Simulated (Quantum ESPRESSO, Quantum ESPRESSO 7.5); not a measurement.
**1T-CrSe2, 1 layer: vacuum convergence**

Wanted: the cheapest sound input for 1T-CrSe2, 1 layer, from a series that sets result against time.

Program: Quantum ESPRESSO 7.5. Level of theory: plane-wave DFT, PBE, SPMS norm-conserving pseudopotentials. Results are calculated unless marked as measured.

## Step 1: Starting point

The cell holds 3 atoms: 2 Se and 1 Cr. Its edges and angles: a = 3.210 Å, b = 3.210 Å, c = 27.269 Å, α = 90.0°, β = 90.0°, γ = 120.0°. It derives from CrSe2. Vacuum lies along c.

This sheet is a model structure: its symmetry is held, and its stability is not tested here.

## Step 2: SCF with pw.x: 24 Å of vacuum

The first run is the reference of the series.

Input file c0.in:

```
&control
  prefix = 'c0'
  outdir = './out'
  pseudo_dir = './pseudo'
  calculation = 'scf'
  tprnfor = .true.
/
&system
  ibrav = 0
  nat = 3
  ntyp = 2
  ecutwfc = 60
  ecutrho = 240
  occupations = 'smearing'
  smearing = 'fd'
  degauss = 0.004
  nspin = 2
  starting_magnetization(2) = 0.5
/
&electrons
  conv_thr = 1e-07
  mixing_beta = 0.4
  electron_maxstep = 120
  mixing_mode = 'local-TF'
/
ATOMIC_SPECIES
  Se  78.9710  34_Se_16_1.9_2.1_pbe_n_v1.0.upf
  Cr  51.9961  24_Cr_14_1.7_2.1_pbe_n_v1.0.upf
CELL_PARAMETERS angstrom
  3.21000000000000 0.00000000000000 0.00000000000000
  -1.60500000000000 2.77994154614805 0.00000000000000
  0.00000000000000 0.00000000000000 27.26872513374863
ATOMIC_POSITIONS crystal
  Se  0.666666666667 0.333333333333 0.440064577319
  Cr  0.000000000000 0.000000000000 0.500000000000
  Se  0.333333333333 0.666666666667 0.559935422681
K_POINTS automatic
  12 12 1 0 0 0
```

Run with:

```sh
OMP_NUM_THREADS=1 mpirun -n 4 pw.x -nk 4 -in c0.in > c0.out
```

The log of the run:

```text
Program PWSCF v.7.5 starts
[citation notice left out]

     Parallel version (MPI & OpenMP), running on       4 processor cores
     Number of MPI processes:                 4
     Threads/MPI process:                     1

     MPI processes distributed on     1 nodes
[...]
Current dimensions of program PWSCF are:
     Max number of different atomic species (ntypx) = 10
     Max number of k-points (npk) =  40000
     Max angular momentum in pseudopotentials (lmaxx) =  4
     Message from routine setup:
     using ibrav=0 with symmetry is DISCOURAGED, use correct ibrav instead

     K-points division:     npool     =       4
     Subspace diagonalization in iterative solution of the eigenvalue problem:
     a serial algorithm will be used

     G-vector sticks info
     --------------------
     sticks:   dense  smooth     PW     G-vecs:    dense   smooth      PW
     Sum         595     595    187               102705   102705   16657

     Using Slab Decomposition

     bravais-lattice index     =            0
     lattice parameter (alat)  =       6.0660  a.u.
     unit-cell volume          =    1642.1096 (a.u.)^3
     number of atoms/cell      =            3
     number of atomic types    =            2
     number of electrons       =        46.00
     number of Kohn-Sham states=           28
     kinetic-energy cutoff     =      60.0000  Ry
     charge density cutoff     =     240.0000  Ry
     scf convergence threshold =      1.0E-07
     mixing beta               =       0.4000
     number of iterations used =            8  local-TF  mixing
     Exchange-correlation= PBE
                           (   1   4   3   4   0   0   0)

     celldm(1)=   6.066021  celldm(2)=   0.000000  celldm(3)=   0.000000
     celldm(4)=   0.000000  celldm(5)=   0.000000  celldm(6)=   0.000000

     crystal axes: (cart. coord. in units of alat)
               a(1) = (   1.000000   0.000000   0.000000 )
               a(2) = (  -0.500000   0.866025   0.000000 )
               a(3) = (   0.000000   0.000000   8.494930 )

     reciprocal axes: (cart. coord. in units 2 pi/alat)
               b(1) = (  1.000000  0.577350 -0.000000 )
               b(2) = (  0.000000  1.154701  0.000000 )
               b(3) = (  0.000000 -0.000000  0.117717 )

     PseudoPot. # 1 for Se read from file:
     ./pseudo/34_Se_16_1.9_2.1_pbe_n_v1.0.upf
     Pseudo is Norm-conserving + core correction, Zval = 16.0
     Generated using ONCVPSP code by D. R. Hamann
     Using radial grid of 1204 points,  6 beta functions with:
                l(1) =   0
                l(2) =   0
                l(3) =   1
                l(4) =   1
                l(5) =   2
                l(6) =   2

     PseudoPot. # 2 for Cr read from file:
     ./pseudo/24_Cr_14_1.7_2.1_pbe_n_v1.0.upf
     Pseudo is Norm-conserving + core correction, Zval = 14.0
     Generated using ONCVPSP code by D. R. Hamann
     Using radial grid of 1646 points,  6 beta functions with:
                l(1) =   0
                l(2) =   0
                l(3) =   1
                l(4) =   1
                l(5) =   2
                l(6) =   2

     atomic species   valence    mass     pseudopotential
     Se               16.00    78.97100     Se( 1.00)
     Cr               14.00    51.99610     Cr( 1.00)

     Starting magnetic structure
     atomic species   magnetization
     Se              0.000
     Cr              0.500

     12 Sym. Ops., with inversion, found

   Cartesian axes

     site n.     atom                  positions (alat units)
         1        Se     tau(   1) = (   0.5000000   0.2886751   3.7383178  )
         2        Cr     tau(   2) = (   0.0000000   0.0000000   4.2474650  )
         3        Se     tau(   3) = (  -0.0000000   0.5773503   4.7566122  )

     number of k points=    19  Fermi-Dirac smearing, width (Ry)=  0.0040
                       cart. coord. in units 2pi/alat
        k(    1) = (   0.0000000   0.0000000   0.0000000), wk =   0.0069444
        k(    2) = (   0.0000000   0.0962250   0.0000000), wk =   0.0416667
        k(    3) = (   0.0000000   0.1924501   0.0000000), wk =   0.0416667
        k(    4) = (   0.0000000   0.2886751   0.0000000), wk =   0.0416667
        k(    5) = (   0.0000000   0.3849002   0.0000000), wk =   0.0416667
        k(    6) = (   0.0000000   0.4811252   0.0000000), wk =   0.0416667
        k(    7) = (   0.0000000  -0.5773503   0.0000000), wk =   0.0208333
        k(    8) = (   0.0833333   0.1443376   0.0000000), wk =   0.0416667
        k(    9) = (   0.0833333   0.2405626   0.0000000), wk =   0.0833333
        k(   10) = (   0.0833333   0.3367877   0.0000000), wk =   0.0833333
[...]
k(   19) = (   0.3333333   0.5773503   0.0000000), wk =   0.0138889

     Dense  grid:   102705 G-vectors     FFT dimensions: (  30,  30, 256)

     Estimated max dynamical RAM per process >     219.54 MB

     Estimated total dynamical RAM >     727.71 MB

     Check: negative core charge=   -0.000001
     Generating pointlists ...
     new r_m :   0.3175 (alat units)  1.9262 (a.u.) for type    1
     new r_m :   0.3175 (alat units)  1.9262 (a.u.) for type    2

     Initial potential from superposition of free atoms

     starting charge      45.9984, renormalised to      46.0000

     negative rho (up, down):  2.773E-05 2.761E-05
     Starting wfcs are   28 randomized atomic wfcs

     total cpu time spent up to now is        1.8 secs

     per-process dynamical memory:   140.3 Mb

     Self-consistent Calculation

     iteration #  1     ecut=    60.00 Ry     beta= 0.40
     Davidson diagonalization with overlap
     ethr =  1.00E-02,  avg # of iterations =  4.6

     negative rho (up, down):  1.415E-04 1.452E-04

     total cpu time spent up to now is        7.5 secs

     total energy              =    -632.34487770 Ry
     estimated scf accuracy    <       0.91954393 Ry

     total magnetization       =     2.36 Bohr mag/cell
     absolute magnetization    =     3.47 Bohr mag/cell

     iteration #  2     ecut=    60.00 Ry     beta= 0.40
[...]
negative rho (up, down):  9.827E-05 1.034E-04

[...]
total energy              =    -632.44707274 Ry
     estimated scf accuracy    <       0.15976775 Ry

     total magnetization       =     2.54 Bohr mag/cell
     absolute magnetization    =     3.74 Bohr mag/cell

     iteration #  3     ecut=    60.00 Ry     beta= 0.40
[...]
negative rho (up, down):  2.646E-06 2.622E-06

[...]
total energy              =    -632.47225265 Ry
     estimated scf accuracy    <       0.05019543 Ry

     total magnetization       =     2.44 Bohr mag/cell
     absolute magnetization    =     3.56 Bohr mag/cell

     iteration #  4     ecut=    60.00 Ry     beta= 0.40
[...]
total energy              =    -632.48247037 Ry
     estimated scf accuracy    <       0.00348218 Ry

     total magnetization       =     2.33 Bohr mag/cell
     absolute magnetization    =     3.08 Bohr mag/cell

     iteration #  5     ecut=    60.00 Ry     beta= 0.40
[...]
total energy              =    -632.48248043 Ry
     estimated scf accuracy    <       0.00147978 Ry

     total magnetization       =     2.35 Bohr mag/cell
     absolute magnetization    =     3.04 Bohr mag/cell

     iteration #  6     ecut=    60.00 Ry     beta= 0.40
[...]
total energy              =    -632.48247865 Ry
     estimated scf accuracy    <       0.00056899 Ry

     total magnetization       =     2.35 Bohr mag/cell
     absolute magnetization    =     2.95 Bohr mag/cell

     iteration #  7     ecut=    60.00 Ry     beta= 0.40
[...]
total energy              =    -632.48248753 Ry
     estimated scf accuracy    <       0.00044111 Ry

     total magnetization       =     2.36 Bohr mag/cell
     absolute magnetization    =     2.93 Bohr mag/cell

     iteration #  8     ecut=    60.00 Ry     beta= 0.40
[...]
negative rho (up, down):  5.829E-05 9.032E-05

[...]
total energy              =    -632.48249719 Ry
     estimated scf accuracy    <       0.00027608 Ry

     total magnetization       =     2.35 Bohr mag/cell
     absolute magnetization    =     2.93 Bohr mag/cell

     iteration #  9     ecut=    60.00 Ry     beta= 0.40
[...]
negative rho (up, down):  1.123E-03 1.212E-03

[...]
total energy              =    -632.48251731 Ry
     estimated scf accuracy    <       0.00023180 Ry

     total magnetization       =     2.35 Bohr mag/cell
     absolute magnetization    =     2.96 Bohr mag/cell

     iteration # 10     ecut=    60.00 Ry     beta= 0.40
[...]
negative rho (up, down):  1.374E-03 1.409E-03

[...]
total energy              =    -632.48253573 Ry
     estimated scf accuracy    <       0.00007800 Ry

     total magnetization       =     2.35 Bohr mag/cell
     absolute magnetization    =     2.97 Bohr mag/cell

     iteration # 11     ecut=    60.00 Ry     beta= 0.40
[...]
negative rho (up, down):  1.110E-03 1.128E-03

[...]
total energy              =    -632.48253426 Ry
     estimated scf accuracy    <       0.00009452 Ry

     total magnetization       =     2.35 Bohr mag/cell
     absolute magnetization    =     2.96 Bohr mag/cell

     iteration # 12     ecut=    60.00 Ry     beta= 0.40
[...]
negative rho (up, down):  1.981E-04 1.990E-04

[...]
total energy              =    -632.48254683 Ry
     estimated scf accuracy    <       0.00001012 Ry

     total magnetization       =     2.35 Bohr mag/cell
     absolute magnetization    =     2.96 Bohr mag/cell

     iteration # 13     ecut=    60.00 Ry     beta= 0.40
[...]
negative rho (up, down):  2.057E-04 2.069E-04

[...]
total energy              =    -632.48254863 Ry
     estimated scf accuracy    <       0.00000145 Ry

     total magnetization       =     2.35 Bohr mag/cell
     absolute magnetization    =     2.95 Bohr mag/cell

     iteration # 14     ecut=    60.00 Ry     beta= 0.40
[...]
negative rho (up, down):  6.493E-05 6.624E-05

[...]
total energy              =    -632.48254977 Ry
     estimated scf accuracy    <       0.00000036 Ry

     total magnetization       =     2.35 Bohr mag/cell
     absolute magnetization    =     2.95 Bohr mag/cell

     iteration # 15     ecut=    60.00 Ry     beta= 0.40
[...]
Magnetic moment per site  (integrated on atomic sphere of radius R)
     atom   1 (R=0.318)  charge= 13.6338  magn= -0.1110
     atom   2 (R=0.318)  charge= 12.0979  magn=  2.3820
     atom   3 (R=0.318)  charge= 13.6338  magn= -0.1110

[...]
End of self-consistent calculation

 ------ SPIN UP ------------

          k = 0.0000 0.0000 0.0000 ( 12865 PWs)   bands (ev):

   -73.4248 -48.7168 -48.7168 -48.7159 -48.7159 -48.6514 -48.6514 -48.6509
   -48.6509 -48.6238 -48.6234 -44.9544 -44.9144 -44.9144 -15.6429 -14.7838
    -6.6466  -3.3829  -3.3424  -3.3424  -2.3497  -2.1581  -2.1581   0.5938
     0.5938   2.2562   2.2562   3.2311

          k = 0.0000 0.0962 0.0000 ( 12919 PWs)   bands (ev):

   -73.4244 -48.7167 -48.7164 -48.7160 -48.7155 -48.6516 -48.6516 -48.6510
   -48.6508 -48.6237 -48.6233 -44.9533 -44.9192 -44.9155 -15.5385 -14.7070
    -6.5266  -3.8504  -3.2973  -3.0083  -2.3959  -2.2434  -2.1994   0.0820
     0.5333   1.6695   2.1338   3.4001

          k = 0.0000 0.1925 0.0000 ( 12957 PWs)   bands (ev):

   -73.4232 -48.7165 -48.7162 -48.7152 -48.7145 -48.6522 -48.6519 -48.6514
   -48.6509 -48.6231 -48.6227 -44.9503 -44.9324 -44.9186 -15.2343 -14.4858
    -6.1803  -4.3907  -3.2023  -3.1927  -2.6172  -2.4176  -2.2354  -0.6857
     0.3125   0.7464   1.8993   3.8125

          k = 0.0000 0.2887 0.0000 ( 12927 PWs)   bands (ev):

   -73.4215 -48.7165 -48.7163 -48.7137 -48.7131 -48.6531 -48.6523 -48.6518
   -48.6509 -48.6224 -48.6220 -44.9507 -44.9459 -44.9228 -14.7625 -14.1512
    -5.6663  -4.9823  -4.3004  -3.2173  -2.7656  -2.4684  -2.4404  -1.0562
    -0.0796   0.4905   1.7259   4.4145

          k = 0.0000 0.3849 0.0000 ( 12923 PWs)   bands (ev):

   -73.4199 -48.7169 -48.7161 -48.7122 -48.7117 -48.6540 -48.6527 -48.6522
   -48.6510 -48.6217 -48.6213 -44.9685 -44.9420 -44.9270 -14.1941 -13.7672
    -5.8760  -5.4016  -4.9833  -3.3925  -3.1666  -2.6872  -2.2013  -1.1018
    -0.5479   0.8705   1.6305   4.8034

          k = 0.0000 0.4811 0.0000 ( 12899 PWs)   bands (ev):

   -73.4187 -48.7171 -48.7159 -48.7111 -48.7107 -48.6546 -48.6530 -48.6524
   -48.6510 -48.6212 -48.6207 -44.9815 -44.9390 -44.9300 -13.6742 -13.4452
    -6.8189  -5.9585  -4.6023  -3.5534  -3.3950  -2.7715  -1.8469  -1.0529
    -1.0072   1.3290   1.5817   4.2886

[...]
the Fermi energy is    -0.9614 ev

!    total energy              =    -632.48254983 Ry
     estimated scf accuracy    <       0.00000010 Ry
     smearing contrib. (-TS)   =      -0.00191863 Ry
     internal energy E=F+TS    =    -632.48063119 Ry

     The total energy is F=E-TS. E is the sum of the following terms:
     one-electron contribution =   -5062.55398080 Ry
     hartree contribution      =    2521.53670684 Ry
     xc contribution           =    -110.64879775 Ry
     ewald contribution        =    2019.18544052 Ry

     total magnetization       =     2.35 Bohr mag/cell
     absolute magnetization    =     2.95 Bohr mag/cell

     convergence has been achieved in  15 iterations

     Forces acting on atoms (cartesian axes, Ry/au):

     atom    1 type  1   force =    -0.00000000   -0.00000000    0.00456640
     atom    2 type  2   force =     0.00000000    0.00000000    0.00000000
     atom    3 type  1   force =     0.00000000    0.00000000   -0.00456640

     Total force =     0.006458     Total SCF correction =     0.001349
     SCF correction compared to forces is large: reduce conv_thr to get better values

[...]
=------------------------------------------------------------------------------=
   JOB DONE.
=------------------------------------------------------------------------------=
```

Elapsed: 72 s, on 4 MPI ranks of Arm Neoverse V2, shared host; peak memory 0.8 GiB; 4.8 min of CPU time.

Numbers from this step:

- free energy: -8605.3635 eV
- energy at zero smearing: -8605.3504 eV
- Fermi energy: -0.9614 eV
- magnetization: 2.35 μB
- absolute magnetization: 2.95 μB
- site moments: -0.111, 2.382, -0.111 μB

The program's own clock; routines nest. Time by routine:

| routine | wall time (s) | calls |
| --- | --- | --- |
| PWSCF | 71.53 | 1 |
| electrons | 69.12 | 1 |
| c_bands | 51.88 | 15 |
| cegterg | 45.66 | 150 |
| h_psi | 37.18 | 754 |
| fftw | 34.88 | 23920 |
| vloc_psi | 31.84 | 754 |
| sum_band | 7.92 | 15 |
| mix_rho | 6.94 | 15 |
| ffts | 3.75 | 1636 |
| calbec | 2.83 | 794 |
| add_vuspsi | 2.62 | 754 |
| h_psi:calbec | 2.56 | 754 |
| v_of_rho | 2.19 | 16 |

The run needed 15 iterations to bring the estimated error under 1e-07 Ry; the largest force on any atom, held or free, is 0.12 eV/Å. The cell keeps a moment of 2.4 μB.

## Step 3: Electrostatic potential

The vacuum level is read from the electrostatic potential (plot_num = 11), averaged over planes.

Input file c0.pot.in:

```
&inputpp
  prefix = 'c0'
  outdir = './out'
  filplot = 'c0.pot.dat'
  plot_num = 11
/
```

Run with:

```sh
OMP_NUM_THREADS=1 mpirun -n 4 pp.x -in c0.pot.in > c0.pot.out
```

The log of the run:

```text
[banner, memory and clock lines left out]
Program POST-PROC v.7.5 starts

          URL

     ./out/c0.save/

     IMPORTANT: XC functional enforced from input :
     Exchange-correlation= PBE
                           (   1   4   3   4   0   0   0)
     Any further DFT definition will be discarded
     Please, verify this is what you really want

     Check: negative core charge=   -0.000001

     Calling punch_plot, plot_num =  11
     Writing data to file  c0.pot.dat
     Message from routine chdens:
     namelist plot not found or invalid, exiting
```

Run time: 0.77 s. Hardware: 4 MPI ranks; peak memory 0.09 GiB.

Numbers from this step:

```
potential in the middle of the vacuum, over the Fermi level : 5.061 eV
```

Electrostatic potential energy of an electron; zero at the Fermi level. Table of potential energy, planar mean by z:

| z (Å) | potential energy, planar mean (eV) |
| --- | --- |
| 0 | 5.06 |
| 1 | 5.06 |
| 2 | 5.06 |
| 3 | 5.06 |
| 4 | 5.06 |
| 5 | 5.06 |
| 6 | 5.06 |
| 7 | 5.06 |
| 8 | 5.06 |
| 9 | 5.05 |
| 10 | 4.92 |
| 11 | 2.18 |
| 12 | -10.7 |
| 13 | -5.11 |
| 14 | -10.3 |
| 15 | -9.50 |
| 16 | -1.31 |
| 17 | 4.75 |
| 18 | 5.05 |
| 19 | 5.06 |
| 20 | 5.06 |
| 21 | 5.06 |
| 22 | 5.06 |
| 23 | 5.06 |
| 24 | 5.06 |
| 25 | 5.06 |
| 26 | 5.06 |
| 27 | 5.06 |

Inside the slab this potential holds the local part of the pseudopotentials, which can be repulsive at the nuclei; only its value in the vacuum has a meaning of its own.

(Part 1 of 3 ends here.)

[Logs are printed without paths, hosts, clocks, repeated set-up lines and the standing remarks that a program may print on its own settings, such as how far it seeks lower states.]

[Hosts, paths, dates, database ids (printed as entryN), source tags and the programs' standing remarks are cut or masked in the printed files.]

[Maps of the electrostatic potential energy from the unnamed code leave out the sawtooth potential of an applied field or a dipole correction, so their vacuum need not be flat; planar profiles and work functions include it.]
